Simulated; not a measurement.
# I(V) of Pd(100) / 5.0 Å / 5 layers Ir(100) / 4.5 Å / Pd(100), part 2 of 2

Wanted: I(V), the biased transmission and the potential profile of Pd(100) / 5.0 Å / 5 layers Ir(100) / 4.5 Å / Pd(100).

unnamed code; plane-wave DFT, PBE, PAW files; density and current solved under bias between two reservoirs (Landauer), atoms on ideal sites; PAW set soft_1.

So far. Step 2 (With a voltage probe of 50 meV): The biased cycles converged, and the potential of a lead differs from one period to the next by at most 47 meV, within some hundredths of an eV as wanted.

### Step 3. Coherent transport alone

The probe is taken away, which leaves coherent transport: elastic scattering and the film's resonances stay, the loss of phase and energy in the film goes, and states bound in the film are filled by rule, by the side they lie on.

The input, input.yaml:

```yaml
crystal:
  lattice:
    - [2.7505039575, 0.0, 0.0]
    - [0.0, 2.7505039575, 0.0]
    - [0.0, 0.0, 77.6587012634]
  atoms:
    - { symbol: Pd, position: [0.0, 0.0, 0.0901379998] }
    - { symbol: Pd, position: [0.5, 0.5, 0.1151821992] }
    - { symbol: Pd, position: [0.0, 0.0, 0.1402263986] }
    - { symbol: Pd, position: [0.5, 0.5, 0.165270598] }
    - { symbol: Pd, position: [0.0, 0.0, 0.1903147974] }
    - { symbol: Pd, position: [0.5, 0.5, 0.2153589968] }
    - { symbol: Pd, position: [0.0, 0.0, 0.2404031962] }
    - { symbol: Pd, position: [0.5, 0.5, 0.2654473957] }
    - { symbol: Pd, position: [0.0, 0.0, 0.2904915951] }
    - { symbol: Pd, position: [0.5, 0.5, 0.3155357945] }
    - { symbol: Pd, position: [0.0, 0.0, 0.3405799939] }
    - { symbol: Pd, position: [0.5, 0.5, 0.3656241933] }
    - { symbol: Pd, position: [0.0, 0.0, 0.3906683927] }
    - { symbol: Ir, position: [0.5, 0.5, 0.4550526783] }
    - { symbol: Ir, position: [0.0, 0.0, 0.4791359463] }
    - { symbol: Ir, position: [0.5, 0.5, 0.5032192143] }
    - { symbol: Ir, position: [0.0, 0.0, 0.5273024823] }
    - { symbol: Ir, position: [0.5, 0.5, 0.5513857503] }
    - { symbol: Pd, position: [0.0, 0.0, 0.6093316073] }
    - { symbol: Pd, position: [0.5, 0.5, 0.6343758067] }
    - { symbol: Pd, position: [0.0, 0.0, 0.6594200061] }
    - { symbol: Pd, position: [0.5, 0.5, 0.6844642055] }
    - { symbol: Pd, position: [0.0, 0.0, 0.7095084049] }
    - { symbol: Pd, position: [0.5, 0.5, 0.7345526043] }
    - { symbol: Pd, position: [0.0, 0.0, 0.7595968038] }
    - { symbol: Pd, position: [0.5, 0.5, 0.7846410032] }
    - { symbol: Pd, position: [0.0, 0.0, 0.8096852026] }
    - { symbol: Pd, position: [0.5, 0.5, 0.834729402] }
    - { symbol: Pd, position: [0.0, 0.0, 0.8597736014] }
    - { symbol: Pd, position: [0.5, 0.5, 0.8848178008] }
    - { symbol: Pd, position: [0.0, 0.0, 0.9098620002] }
kpoints:
  mp_grid: { grid: [7, 7, 1] }
hamiltonian:
  xc: pbe
  pseudopotentials: { kind: paw, paw: { folder: soft_1 } }
scf:
  occupations: { method: fermi_dirac, width: 0.1 }
  max_iter: 80
output:
  current_voltage:
    leads: [[5, 7], [23, 25]]
    bias: [0.5]
    kmesh: [14, 14]
    de: 0.036
    electrode_ends: [12, 18]
  write_potential: true
  write_density: true
  volumetric_format: npy
```

Launch:

```
> dft run input.yaml --threads 4 --pin off --max-ram 15360MiB --backend cpu --events-out ev --progress --plain --runs-dir out
```

Numbers of over 12 decimals in the logs are rounded to 6 here.

The program printed:

```text
[...]
Crystal: 31 atoms, lattice volume = 587.509 Å³
Basis set: ecut = 420 eV, 11711 PW (Γ)
Bands: 332, of which v1, the nominal top of the filled ones, is band 277 counted from 1 (276 counted from 0)
Symmetry: 8 space group operations
[...]
k-points: 10 of 49
[...]
SCF iter   1: F=—  HF=-241033.215500 eV  |F-HF|=—  |Δ(HF+E_count)|=         —  Δρ=1.90e-1  dr2=1.20e4  ethr=3.10e-3  ⟨swp⟩=6.1  Hψ=12154  notcnv=0  defer=93
[...]
SCF iter  16: F=-240975.077257 eV  HF=-240975.077257 eV  |F-HF|=1.56e-8  |Δ(HF+E_count)|=   1.67e-8  Δρ=1.15e-6  dr2=1.63e-8  ethr=1.81e-11  ⟨swp⟩=3.9  Hψ=7912  notcnv=0
SCF 1 converged in 16 iterations: F = -240975.077257 eV  dr2 = 1.63e-8
[...]
bias +0 V, iteration  1: dr2 5.36e-1 eV, mean Fermi level 14.7736 eV
bias +0 V, iteration  2: dr2 2.86e-2 eV, mean Fermi level 14.7705 eV
bias +0 V, iteration  3: dr2 7.46e-3 eV, mean Fermi level 14.7752 eV
bias +0 V, iteration  4: dr2 1.07e-3 eV, mean Fermi level 14.7721 eV
bias +0 V, iteration  5: dr2 2.11e-4 eV, mean Fermi level 14.7732 eV
bias +0 V, iteration  6: dr2 3.07e-5 eV, mean Fermi level 14.7734 eV
bias +0 V, iteration  7: dr2 4.49e-6 eV, mean Fermi level 14.7732 eV
bias +0 V, iteration  8: dr2 8.12e-7 eV, mean Fermi level 14.7732 eV
bias +0 V, iteration  9: dr2 1.30e-7 eV, mean Fermi level 14.7732 eV
bias +0 V, iteration 10: dr2 1.60e-8 eV, mean Fermi level 14.7732 eV
bias +0.5 V, iteration  1: dr2 3.21e3 eV, mean Fermi level 14.8596 eV
bias +0.5 V, iteration  2: dr2 1.07e3 eV, mean Fermi level 14.7942 eV
bias +0.5 V, iteration  3: dr2 1.29e1 eV, mean Fermi level 14.7955 eV
bias +0.5 V, iteration  4: dr2 1.29e1 eV, mean Fermi level 14.7897 eV
bias +0.5 V, iteration  5: dr2 6.15e-2 eV, mean Fermi level 14.7878 eV
bias +0.5 V, iteration  6: dr2 6.27e-1 eV, mean Fermi level 14.7874 eV
bias +0.5 V, iteration  7: dr2 4.39e-1 eV, mean Fermi level 14.7883 eV
bias +0.5 V, iteration  8: dr2 6.53e-4 eV, mean Fermi level 14.7890 eV
bias +0.5 V, iteration  9: dr2 1.05e-2 eV, mean Fermi level 14.7889 eV
bias +0.5 V, iteration 10: dr2 7.35e-4 eV, mean Fermi level 14.7883 eV
bias +0.5 V, iteration 11: dr2 7.05e-5 eV, mean Fermi level 14.7886 eV
bias +0.5 V, iteration 12: dr2 3.94e-5 eV, mean Fermi level 14.7888 eV
bias +0.5 V, iteration 13: dr2 1.92e-5 eV, mean Fermi level 14.7888 eV
bias +0.5 V, iteration 14: dr2 2.56e-6 eV, mean Fermi level 14.7888 eV
bias +0.5 V, iteration 15: dr2 4.15e-7 eV, mean Fermi level 14.7888 eV
bias +0.5 V, iteration 16: dr2 8.22e-8 eV, mean Fermi level 14.7888 eV
transmission: 227 of 2268 steps passed
transmission: 454 of 2268 steps passed
[...]
transmission: 2268 of 2268 steps passed
[...]
SCF converged after 16 iterations
Free energy (F): -240975.077257 eV
[...]
Internal energy: -240973.228297 eV  (E = F + TS)
E sigma→0 (E₀):  -240974.152777 eV
Entropy (-TS):   -1.848959 eV (-59.644 meV/atom)
Fermi energy:    14.769374 eV
[...]
--- Band table (eV; the first three rows and the last of 10) ---
  k-point 0: bands = [... 273 lower, 14.4269, 14.5442, 14.5443, 14.6330, 14.6331, 14.6834, 14.6834, 14.6837, ... 51 higher]
  k-point 1: bands = [... 273 lower, 14.2084, 14.2228, 14.3147, 14.3666, 14.3669, 14.4421, 14.4428, 14.5332, ... 51 higher]
  k-point 2: bands = [... 273 lower, 14.3589, 14.3925, 14.5034, 14.5035, 14.5542, 14.5550, 14.5554, 14.6341, ... 51 higher]
  k-point 9: bands = [... 273 lower, 15.1219, 15.2974, 15.5736, 15.6660, 16.1387, 16.4071, 16.6182, 17.2108, ... 51 higher]
--- Current–voltage curve ---
[...]
electrodes : end at 30.34 and 47.32 Å
  density    : 369 bands, filled at a thermal energy of 1.000e-1 eV; current at 300 K
[...]
At 0 V the conductance is 5.3253e-6 S, 7.0392e13 S/m².
  At 0.5 V, more electrons lie in bound states, which couple to no lead and are filled by their side, than have moved since 0 V: before a thin film that holds them the field can be low. See output.current_voltage.electrode_ends.
```

Run time: 17 min. Hardware: 4 threads of Arm Neoverse V1, shared host; peak memory 4.8 GiB.

This step gave:

```yaml
conductance_at_0_v: 7.04e13 S/m²
conductance_at_0_v_per_cell: 0.06873 G₀
current_at_0p5_v: 1.96e-6 A
voltage_drop_at_0p5_v: 0.4926 V
i_v_at_the_lowest_positive_bias_per_cell: 0.05056 G₀
```

Cell area 7.565 Å². The current through one cell, I by bias:

| bias (V) | current through one cell, I (μA) |
| --- | --- |
| 0.000 | 0 |
| 0.500 | 1.96 |

Curves for up to five of the biases; the window between the two Fermi levels is ±V/2. Transmission per spin, zone mean against energy, zero at the mean Fermi level; read off at these points:

| energy (eV) | 0 V | 0.5 V |
| --- | --- | --- |
| -0.540 | - | 0.121 |
| -0.504 | - | 0.0743 |
| -0.468 | - | 0.0926 |
| -0.432 | - | 0.0382 |
| -0.396 | - | 0.0452 |
| -0.360 | - | 0.0464 |
| -0.324 | - | 0.0876 |
| -0.288 | 0.0445 | 0.0437 |
| -0.252 | 0.0561 | 0.0334 |
| -0.216 | 0.0817 | 0.0372 |
| -0.180 | 0.0508 | 0.0691 |
| -0.144 | 0.0410 | 0.0798 |
| -0.108 | 0.0291 | 0.0652 |
| -0.072 | 0.0472 | 0.0724 |
| -0.036 | 0.0877 | 0.0606 |
| 0.000 | 0.0699 | 0.0355 |
| 0.036 | 0.0846 | 0.0294 |
| 0.072 | 0.0573 | 0.0361 |
| 0.108 | 0.0375 | 0.0259 |
| 0.144 | 0.0291 | 0.0507 |
| 0.180 | 0.0505 | 0.0273 |
| 0.216 | 0.0227 | 0.0370 |
| 0.252 | 0.0653 | 0.0708 |
| 0.288 | 0.0321 | 0.0609 |
| 0.324 | - | 0.0667 |
| 0.360 | - | 0.0554 |
| 0.396 | - | 0.0386 |
| 0.432 | - | 0.0250 |
| 0.468 | - | 0.0494 |
| 0.504 | - | 0.0527 |
| 0.540 | - | 0.0211 |

The open channels of the leads at 0 V, zone mean by energy, zero at the Fermi level:

| energy (eV) | channels left | channels right |
| --- | --- | --- |
| -0.288 | 2.24 | 2.24 |
| -0.252 | 2.27 | 2.27 |
| -0.216 | 2.51 | 2.51 |
| -0.180 | 2.41 | 2.41 |
| -0.144 | 2.39 | 2.39 |
| -0.108 | 2.24 | 2.23 |
| -0.072 | 2.05 | 2.05 |
| -0.036 | 1.76 | 1.76 |
| 0.000 | 1.47 | 1.47 |
| 0.036 | 1.19 | 1.19 |
| 0.072 | 1.07 | 1.07 |
| 0.108 | 1.03 | 1.03 |
| 0.144 | 1.05 | 1.05 |
| 0.180 | 1.05 | 1.05 |
| 0.216 | 0.781 | 0.781 |
| 0.252 | 0.740 | 0.740 |
| 0.288 | 0.658 | 0.658 |

Hartree potential energy less that at 0 V, planar mean, 0.5 V against z:

z (Å), Hartree potential energy less that at 0 V, planar mean, 0.5 V (eV) and a bar from the least value:
```
        0      0.015 ###############
        2      0.106 ####################
        4      0.197 ##########################
        6      0.264 ##############################
        8      0.265 ##############################
       10      0.265 ##############################
       12      0.265 ##############################
       14      0.264 ##############################
       16      0.262 ##############################
       18      0.262 ##############################
       20      0.260 ##############################
       22      0.262 ##############################
       24      0.262 ##############################
       26      0.263 ##############################
       28      0.262 ##############################
       30      0.259 ##############################
       32      0.191 ##########################
       34     -0.052 ###########
       36     -0.093 ########
       38     -0.096 ########
       40     -0.093 ########
       42     -0.091 #########
       44     -0.065 ##########
       46     -0.204 ##
       48     -0.228 
       50     -0.230 
       52     -0.231 
       54     -0.230 
       56     -0.230 
       58     -0.230 
       60     -0.231 
       62     -0.231 
       64     -0.232 
       66     -0.233 
       68     -0.234 
       70     -0.234 
       72     -0.228 
       74     -0.152 #####
       76     -0.061 ##########
```

The conductance at 0 V is 7.0e13 S/m², 20 % over the 5.9e13 S/m² of the last finished run.

### Step 4. Results

| Property | Result |
| --- | --- |
| conductance at 0 V, with the probe | 5.9e13 S/m² |
| current density at 0.5 V, with the probe | 2.62e13 A/m² |
| voltage drop at 0.5 V, with the probe | 0.492 V |

In words: With the voltage probe the junction passes 2.6e13 A/m² at 0.5 V and has a conductance of 5.9e13 S/m² at 0 V. With 0.057 G0 per surface cell the junction lies between tunnelling and contact. 98.5 % of the bias falls between the cuts in the two leads at 0.5 V, the rest at the reservoirs. On every other k-point the current with the probe differs by up to 16 % (at 0.5 V), so the mesh isn't converged. On every other k-point the current without the probe differs by up to 9.2 % (at 0.5 V), a sign, though no proof, that the mesh serves. With the voltage probe the current at 0.5 V is 1.01 times that of coherent transport alone, a difference no larger than the currents' own change on the half mesh. Spin-orbit coupling is left out, which matters for Ir. Ir(100) is stretched by 1.3 % in plane to fit Pd(100), at its own atomic volume.

[Logs are printed without paths, hosts, clocks, repeated set-up lines and the standing remarks that a program may print on its own settings, such as how far it seeks lower states.]

[Hosts, paths, dates, database ids (printed as entryN), source tags and the programs' standing remarks are cut or masked in the printed files.]
